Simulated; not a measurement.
**1T-BiSBr monolayer in a perpendicular field**

Wanted: the out-of-plane response of the 1T-BiSBr monolayer. A positive field points along +c.

Program: an electronic-structure code. Level of theory: plane-wave DFT, PBE-D3(BJ), built-in PAW. Results are calculated unless marked as measured.

This is a report of a sequence of runs, with most program output left out.

**1. Set-up**

The cell holds 3 atoms: 1 Br, 1 Bi and 1 S. Cell: a = 4.156 Å, b = 4.156 Å, c = 36.800 Å, α = 90.0°, β = 90.0°, γ = 120.0°. Vacuum lies along c.

**2. Relaxing the slab**

The starting cell is a guess, so the in-plane lattice and the atoms are relaxed first, with the slab cut off from its images along the normal.

File input.yaml:

```yaml
crystal:
  lattice:
    - [4.15625, 0.0, 0.0]
    - [-2.078125, 3.5994180845, 0.0]
    - [0.0, 0.0, 36.8000743248]
  atoms:
    - { symbol: Br, position: [0.6666666667, 0.3333333333, 0.4605968958] }
    - { symbol: Bi, position: [0.0, 0.0, 0.5052766157] }
    - { symbol: S, position: [0.3333333333, 0.6666666667, 0.5394031042] }
  periodic: [true, true, false]
kpoints:
  mp_grid: { grid: [12, 12, 1] }
hamiltonian:
  xc: pbe
  dispersion: d3bj
scf:
  occupations: { method: fermi_dirac, width: 0.05 }
  convergence: { dr2_threshold: 1.0e-09 }
relax:
  f_tol: 0.004
  max_steps: 90
  cell: {}
output:
  write_potential: true
  write_density: true
  volumetric_format: npy
```

On the command line:

```console
dft run input.yaml --threads 2 --pin off --max-ram 3072MiB --backend cpu --events-out ev --progress --plain --runs-dir out
```

Elapsed: 72 s, on 2 threads of Intel Xeon Platinum 8259CL at 2.50GHz (Skylake/Cascade Lake), shared host; peak memory 0.78 GiB; 2.3 min of CPU time.

The steps of the relaxation:

```tsv
step	energy less that of the first step (eV)	largest force component (eV/Å)	volume (Å³)
1	0.0000	1.4307	550.53
2	-0.2186	0.0963	552.18
3	-0.2411	0.0614	538.74
4	-0.2511	0.0436	522.83
5	-0.2514	0.0080	522.31
6	-0.2514	0.0000	522.28
7*	-0.2508	0.0002	522.28
```

Relaxation steps marked * repeat the geometry before them on a plane-wave basis chosen anew for their cell, so energy and pressure can jump there.

The run keeps the 6 symmetry operations that it works with, so distortions that break them were not tested.

```tsv
cell as run	before	after	change
a (Å)	4.156	4.048	-2.6 %
b (Å)	4.156	4.048	-2.6 %
```

The atoms that moved most (Å, along periodic axes as changes of fractional coordinates times the final cell, across vacuum about the mean position):

```tsv
atom	dx	dy	dz	length
Br1	0.000	0.000	-0.271	0.271
S3	0.000	0.000	0.217	0.217
Bi2	0.000	0.000	0.054	0.054
```

Final coordinates:

```xyz
3
Lattice="4.0482 0.0000 0.0000 -2.0241 3.5059 0.0000 0.0000 0.0000 36.8001" Properties=species:S:1:pos:R:3
Br    2.0241    1.1686   16.6793
Bi    0.0000    0.0000   18.6481
S     0.0000    2.3372   20.0670
```

This step gave:

* gap on the k-mesh: 1.866 eV

The lattice constant a goes from 4.156 to 4.048 Å.

**3. Single point, field 0**

A sawtooth potential applies the field, turning back in the middle of the vacuum. With the dipole correction the typed value is the field outside the slab. The induced dipole is small, so the SCF threshold is tight.

The cell differs from the one that the last finished run ended in (c 36.800 → 21.388 Å).

File input.yaml:

```yaml
crystal:
  lattice:
    - [4.0482160319, 0.0, 0.0]
    - [-2.0241080159, 3.5058579236, 0.0]
    - [0.0, 0.0, 21.3876865219]
  atoms:
    - { symbol: Br, position: [0.6666666667, 0.3333333333, 0.420802876] }
    - { symbol: Bi, position: [0.0, 0.0, 0.5128553264] }
    - { symbol: S, position: [0.3333333333, 0.6666666667, 0.579197124] }
kpoints:
  mp_grid: { grid: [12, 12, 1] }
  band_path:
    path: [[0, 0, 0], [0.5, 0, 0], [0.33333333, 0.33333333, 0], [0, 0, 0]]
    npoints: 16
hamiltonian:
  xc: pbe
  dispersion: d3bj
scf:
  occupations: { method: fermi_dirac, width: 0.02585 }
  convergence: { dr2_threshold: 1.0e-10 }
efield:
  axis: 3
  dipole_correction: true
  ramp_position: 0.97
  ramp_width: 0.06
  amplitude: 0
output:
  dos: { projected: true, e_range: [-6, 5] }
  write_potential: true
  write_density: true
  volumetric_format: npy
  elf: true
```

The job ended after 10 s (2 threads; peak memory 0.59 GiB).

This step gave:

* dipole along the normal: 4.22e-4 e·Å
* gap along the path: 1.838 eV
* smallest direct gap along the path: 2.237 eV
* ionisation energy, upper face: 6.575 eV
* electron affinity, upper face: 4.738 eV
* gap, the smaller of path and mesh: 1.838 eV

Running mean over a fixed 2.5 Å (it still follows the layers) of the planar mean; the ramp of the sawtooth is left out. The electron's electrostatic potential energy less the Fermi level by z:

z (Å), electron's electrostatic potential energy less the Fermi level (eV) and a bar from the least value:
```
     2.97       5.64 ##############################
     3.42       5.64 ##############################
     3.86       5.64 ##############################
     4.16       5.64 ##############################
     4.60       5.64 ##############################
     5.05       5.64 ##############################
     5.50       5.63 ##############################
     5.94       5.62 ##############################
     6.24       5.60 ##############################
     6.68       5.47 ##############################
     7.13       4.93 ############################
     7.57       3.27 #########################
     8.02       1.08 ####################
     8.47      -0.54 ################
     8.76      -1.26 ##############
     9.21      -2.82 ###########
     9.65      -5.26 #####
    10.10      -6.82 ##
    10.55      -6.93 #
    10.84      -7.01 #
    11.29      -7.56 
    11.73      -7.17 #
    12.18      -4.66 #######
    12.62      -1.57 ##############
    12.92       0.03 #################
    13.37       1.97 ######################
    13.81       3.70 ##########################
    14.26       4.99 #############################
    14.70       5.47 ##############################
    15.15       5.59 ##############################
    15.45       5.62 ##############################
    15.89       5.63 ##############################
    16.34       5.63 ##############################
    16.78       5.63 ##############################
    17.23       5.63 ##############################
    17.53       5.63 ##############################
    17.97       5.63 ##############################
    18.42       5.63 ##############################
```

The density of states has structure finer than the step of the table below, so its rows give means over 0.25 eV, whole bins alone (the curve runs from -6 to 2.88 eV). Peaks (eV: height): -4.760: 6.64, -3.440: 6.11, -2.420: 7.91, -2.250: 11.3, -2.030: 11.4, -0.980: 12.3, 2.680: 8.88.

Density of states against energy, zero at the Fermi level of the run, which the smearing sets inside the gap; means over each step:

```tsv
energy (eV)	density of states (states/eV a cell)
-5.25	0
-5.00	0.288
-4.75	3.17
-4.50	1.51
-4.25	2.59
-4.00	2.15
-3.75	2.59
-3.50	3.88
-3.25	2.84
-3.00	1.96
-2.75	1.54
-2.50	3.64
-2.25	6.21
-2.00	6.29
-1.75	0.964
-1.50	1.79
-1.25	3.29
-1.00	2.99
-0.75	0
-0.50	0
-0.25	0
0.00	0
0.25	0
0.50	0
0.75	0
1.00	0.129
1.25	0.321
1.50	0.692
1.75	2.48
2.00	1.57
2.25	2.52
2.50	2.55
2.75	3.80
```

Projected DOS per atom over height of the atomic layer and energy from the Fermi level. Layers: Br Bi S from below.

Ten even steps from '_' (0.00 states/eV) to '@' (4.02 states/eV), each cell a mean:
```
__++::
__--..
__--..
__..__
______
______
______
______
______
____::
::..--
..__..
@@__##
==__::
::__..
==::::
::....
::::..
..::..
______
______
______
```
Columns: height of the atomic layer (Å) from 9 to 12.4 (not evenly spaced); rows upwards: energy from the Fermi level (eV) from -5.96 to 2.86.

Electronic bands along the path, in eV, zero at the Fermi level of the run, which the smearing sets inside the gap:

```tsv
point	band 11	band 12	band 13	band 14	band 15	band 16	band 17	band 18
Γ	-2.27	-1.85	-1.85	-1.34	0.89	2.21	2.21	5.08
halfway	-2.99	-2.22	-1.90	-1.14	1.62	2.85	2.87	5.56
M	-3.49	-2.26	-2.03	-1.71	1.72	3.17	3.34	5.18
halfway	-3.53	-2.35	-2.19	-1.38	2.38	2.90	3.41	5.79
K	-4.06	-2.39	-2.19	-1.29	2.69	3.01	3.53	6.98
halfway	-2.79	-2.38	-2.05	-1.02	2.15	2.48	3.06	5.81
Γ	-2.27	-1.85	-1.85	-1.34	0.89	2.21	2.21	5.08
```

ELF in the ca plane at fractional y = 0.000, with atoms of Bi within 0.2 Å of it. It is the smooth field of the valence electrons, not physical close to the nuclei.

Ten even steps from '0' (0.00) to '9' (0.80), each cell a mean:
```
00000000000000002552125420000000000000000000
00000000000001111355444321000000000000000000
00000000000124442234543333310000000000000000
00000000001357886322234677642100000000000000
00000000002479998521136888863100000000000000
00000000002579998520136899864100000000000000
00000000001468997411235788753100000000000000
00000000000246664223433455431000000000000000
00000000000012221345554322100000000000000000
00000000000000002453235320000000000000000000
00000000000000002552314420000000000000000000
```
Columns run along c (16.0 Å, from fractional 0.17 to 0.92 of the cell), rows up along a (4.0 Å). Atoms in or near the plane, at fractional coordinates: Bi at (0.51, 0.00).

Valence density in the ca plane at fractional y = 0.000, with atoms of Bi within 0.2 Å of it. It is the smooth field of the valence electrons, not physical close to the nuclei.

Values in e/Å³, 6 rows by 16 columns, each cell a mean:
```
0.0 0.0 0.0 0.0 0.0 0.0 0.9 4.5 0.7 0.0 0.0 0.0 0.0 0.0 0.0 0.0
0.0 0.0 0.0 0.0 0.0 0.1 0.2 0.6 0.2 0.1 0.0 0.0 0.0 0.0 0.0 0.0
0.0 0.0 0.0 0.0 0.1 0.3 0.1 0.1 0.2 0.1 0.0 0.0 0.0 0.0 0.0 0.0
0.0 0.0 0.0 0.0 0.1 0.2 0.1 0.1 0.2 0.1 0.0 0.0 0.0 0.0 0.0 0.0
0.0 0.0 0.0 0.0 0.0 0.1 0.3 1.2 0.3 0.1 0.0 0.0 0.0 0.0 0.0 0.0
0.0 0.0 0.0 0.0 0.0 0.0 1.2 5.8 1.0 0.0 0.0 0.0 0.0 0.0 0.0 0.0
```
Columns run along c (16.0 Å, from fractional 0.17 to 0.92 of the cell), rows up along a (4.0 Å). Atoms in or near the plane, at fractional coordinates: Bi at (0.51, 0.00).

Electrostatic potential energy in the ca plane at fractional y = 0.000, with atoms of Bi within 0.2 Å of it. With pseudopotentials it is smooth inside the atoms' cores, unlike the true potential.

Ten even steps from '0' (-40 eV) to '9' (3 eV), each cell a mean:
```
99999999999999998610000589999999999999999999
99999999999999998740004789999999999999999999
99999999999999999875457899999999999999999999
99999999999999999988888899999999999999999999
99999999999999889999999889999999999999999999
99999999999999889999999889999999999999999999
99999999999999999998888899999999999999999999
99999999999999999887678899999999999999999999
99999999999999999863125789999999999999999999
99999999999999998720002689999999999999999999
99999999999999998600000589999999999999999999
```
Columns run along c (16.0 Å, from fractional 0.17 to 0.92 of the cell; values clipped at the 3rd and 97th percentile), rows up along a (4.0 Å). Atoms in or near the plane, at fractional coordinates: Bi at (0.51, 0.00).

The gap is 1.84 eV, with the valence edge 6.58 eV and the conduction edge 4.74 eV under the upper vacuum level. Spin-orbit coupling, left out in this run, matters for the bands of elements this heavy.

**4. Atoms held, field 0.1 V/Å**

input.yaml: that of step 3 with these lines changed.

```diff
@@ -25,5 +25,4 @@
   ramp_width: 0.06
-  amplitude: 0
+  amplitude: 0.1
 output:
-  dos: { projected: true, e_range: [-6, 5] }
   write_potential: true
@@ -31,2 +30 @@
   volumetric_format: npy
-  elf: true
```

Elapsed: 11 s, on 2 threads; peak memory 0.54 GiB; 21 s of CPU time.

The dipole is 0.0401 e·Å, and the gap 1.829 eV.

**5. Atoms held, field -0.1 V/Å**

input.yaml: that of step 4 with these lines changed.

```diff
@@ -25,3 +25,3 @@
   ramp_width: 0.06
-  amplitude: 0.1
+  amplitude: -0.1
 output:
```

It took 11 s on 2 threads; peak memory 0.54 GiB; 22 s of CPU time.

The dipole is -0.0393 e·Å, and the gap 1.846 eV.

**6. Response, atoms held**

This step: plane-wave DFT, PBE-D3(BJ), built-in PAW; response to a field along the normal, atoms held.

The dipoles give the slope, and the difference of two potentials shows where the field is screened.

Numbers from this step:

```
equivalent conductor thickness p/(ε₀AE) : 5.057 Å
distance between the outer atoms        : 3.388 Å
```

Dipole of the cell against applied field:

```tsv
applied field (V/Å)	dipole of the cell (e·Å)
-0.1000	-0.0393
0.0000	4.2e-4
0.1000	0.0401
```

Local field over the applied field, running mean. From the potentials at -0.1 and 0.1 V/Å; running mean over 2.5 Å. The local field over applied field by z:

```tsv
z (Å)	local field over applied field
4.5	0.999
5.0	0.998
5.5	0.993
6.0	0.979
6.5	0.939
7.0	0.848
7.5	0.703
8.0	0.534
8.5	0.363
9.0	0.221
9.5	0.131
10.0	0.0907
10.5	0.0674
11.0	0.0619
11.5	0.0764
12.0	0.125
12.5	0.236
13.0	0.401
13.5	0.579
14.0	0.743
14.5	0.874
15.0	0.950
15.5	0.982
16.0	0.994
16.5	0.998
17.0	0.999
```

Electrons, planar mean, per unit field. Table of induced electron density by z:

z (Å), induced electron density (e/Å³ per V/Å) and a bar from the least value:
```
     4.01    0.00000 ###############
     4.31    0.00000 ###############
     4.75    0.00000 ###############
     5.05    0.00001 ###############
     5.50    0.00003 ###############
     5.79    0.00005 ###############
     6.24    0.00016 ###############
     6.54    0.00031 ################
     6.83    0.00058 #################
     7.28    0.00141 #####################
     7.57    0.00232 #########################
     8.02    0.00355 ##############################
     8.32    0.00315 ############################
     8.76    0.00135 ####################
     9.06    0.00072 ##################
     9.36    0.00050 #################
     9.80   -0.00028 #############
    10.10   -0.00035 #############
    10.55    0.00010 ###############
    10.84    0.00052 #################
    11.29    0.00075 ##################
    11.59   -0.00002 ##############
    12.03   -0.00105 ##########
    12.33   -0.00118 #########
    12.62   -0.00156 ########
    13.07   -0.00310 #
    13.37   -0.00334 
    13.81   -0.00221 #####
    14.11   -0.00138 #########
    14.56   -0.00059 ############
    14.85   -0.00032 #############
    15.15   -0.00017 ##############
    15.60   -0.00006 ##############
    15.89   -0.00003 ##############
    16.34   -0.00001 ##############
    16.63   -0.00001 ###############
    17.08    0.00000 ###############
    17.38    0.00000 ###############
```

The smaller of the gaps on the path and on the k-mesh, counted as 0 under 0.03 eV. Gap against applied field:

```tsv
applied field (V/Å)	gap (eV)
-0.1000	1.85
0.0000	1.84
0.1000	1.83
```

By hand: between -0.1 and 0.1 V/Å the dipole changes by 0.07933 e·Å, a slope of 0.3967 e·Å²/V. A perfect conductor of thickness t has p = ε₀AEt, so t = 180.95 × 0.3967 / 14.192 = 5.06 Å (e/ε₀ = 180.95 V·Å, A in Å²).

The induced dipole is that of a conductor 5.06 Å thick.

**7. Outcome**

```yaml
gap_without_field: 1.84 eV
ionisation_energy_upper_face: 6.58 eV
electron_affinity_upper_face: 4.74 eV
equivalent_conductor_thickness_atoms_held: 5.06 Å
```

The induced dipole equals that of a perfect conductor 5.06 Å thick, while the outer atoms lie 3.39 Å apart; an out-of-plane ε follows only once a thickness t is chosen, by 1 − 1/ε = 5.06 Å / t. The gap stays within 0.01 eV of 1.84 eV over the fields run, up to 0.1 V/Å in size. Semilocal functionals give gaps that are too small, and excitons are not included. Spin-orbit coupling is left out, which matters for the bands of elements this heavy.

[Logs are printed without paths, hosts, clocks, repeated set-up lines and the standing remarks that a program may print on its own settings, such as how far it seeks lower states.]

[Hosts, paths, dates, database ids (printed as entryN), source tags and the programs' standing remarks are cut or masked in the printed files.]

[Maps of the electrostatic potential energy from the program leave out the sawtooth potential of an applied field or a dipole correction, so their vacuum need not be flat; planar profiles and work functions include it.]

[The density of states shown here was stored with 400 of the rows of the run's finer table, so its peaks can read low, often by over a quarter, or be missed, and its means over a window can be off by a tenth or more.]
